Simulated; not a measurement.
# CaSiS3 (model cell, started as cubic perovskite with Si in the octahedra), mode at q = (0.25, -0.5, -0.5) of 173.0i cm⁻¹, pattern of space group no. 140: energy from the parent against largest atomic shift, fitted and tested on a withheld row

System: CaSiS3 (model cell, started as cubic perovskite with Si in the octahedra), mode at q = (0.25, -0.5, -0.5) of 173.0i cm⁻¹, pattern of space group no. 140, 4 Ca, 4 Si and 12 S in the cell. Cell as run: a = 6.393, b = 6.393, c = 10.109 Å, angles 71.6, 71.6, 90.0°, 20 atoms. From the study “CaSiS3 (model cell, started as cubic perovskite with Si in the octahedra): a soft mode frozen in”.

Method: DFT LDA, scalar-relativistic, plane waves, PAW; PAW set soft_1. Settings shared by all rows: cutoff 420 eV, Methfessel-Paxton occupations, smearing width 0.2 eV. Each path keeps the symmetry of its pattern, so a lower phase may lie along a pattern not tried. A phonon run warned that its eigensolver left some bands unconverged in a pass. The starting cell was built on a prototype and not taken from a measurement, so the phase need not exist.

Results; the value marked ? is withheld:

```tsv
largest atomic shift (Å)	energy from the parent (meV/atom)
0	0.00
0.04	-1.06
0.08	-4.18
0.14	-12.47
0.22	-28.98
0.32	-54.06
0.45	?
0.6	-96.98
```

Q: Fit the rows given and predict the energy from the parent at largest atomic shift = 0.45 Å.

**Law.** Measured from the parent, where it is zero, the energy is expanded in even powers of the amplitude, as for a mode whose two signs are alike. In symbols, E = c2 u² + c4 u⁴ + c6 u⁶, with energy from the parent in meV/atom.

**Fit.** Least squares on 6 rows gives c2 = -665.802, c4 = 1443.11 and c6 = -949.906.

```tsv
largest atomic shift (Å)	computed	fit	computed − fit
0.04	-1.06	-1.062	0.002
0.08	-4.18	-4.202	0.022
0.14	-12.47	-12.502	0.032
0.22	-28.98	-28.952	-0.028
0.32	-54.06	-54.066	0.006
0.6	-96.98	-96.980	0.000
```

The quadratic term is negative, so the parent is unstable along this mode; the fit's minimum lies at u = 0.596 Å, 97 meV/atom down.

**Prediction.** At largest atomic shift = 0.45 Å the law predicts -83.536 meV/atom. The computed value is -83.74 meV/atom, 0.204 below the prediction (0.2 % of it). The row lies between fitted rows, so this is an interpolation. The miss is 10 times the rms residual of the fit, 0.020.

Measured cost of this study's runs, whether or not they are used above (LDA, CaSiS3, cutoff 420 eV), all on 4 threads of Arm Neoverse V1, shared host:

| run | atoms | k-mesh | q-mesh | runs | wall time |
| --- | --- | --- | --- | --- | --- |
| SCF | 5 | 4×4×4 | – | 1 | 0.55 s |
| cell relaxation | 5 | 4×4×4 | – | 1 | 1.8 s |
| cell relaxation | 5 | 8×8×8 | – | 2 | 3.9 to 4.9 s each |
| DFPT phonons | 5 | 8×8×8 | – | 1 | 27 s |
| DFPT phonons | 5 | 8×8×8 | 4×4×4 | 1 | 11 min |
| SCF | 10 | 8×8×8 | – | 26 | 4 to 20 s each |
| cell relaxation | 10 | 8×8×8 | – | 6 | 29 s to 1.9 min each |
| DFPT phonons | 10 | 8×8×8 | – | 2 | 8.3 to 13 min each |
| cell relaxation | 10 | 6×6×6 | – | 1 | 13 s |
| DFPT phonons | 10 | 6×6×6 | – | 1 | 4.8 min |
| SCF | 20 | 6×6×6 | – | 8 | 23 to 24 s each |

[Logs are printed without paths, hosts, clocks, repeated set-up lines and the standing remarks that a program may print on its own settings, such as how far it seeks lower states.]

[Hosts, paths, dates, database ids (printed as entryN), source tags and the programs' standing remarks are cut or masked in the printed files.]
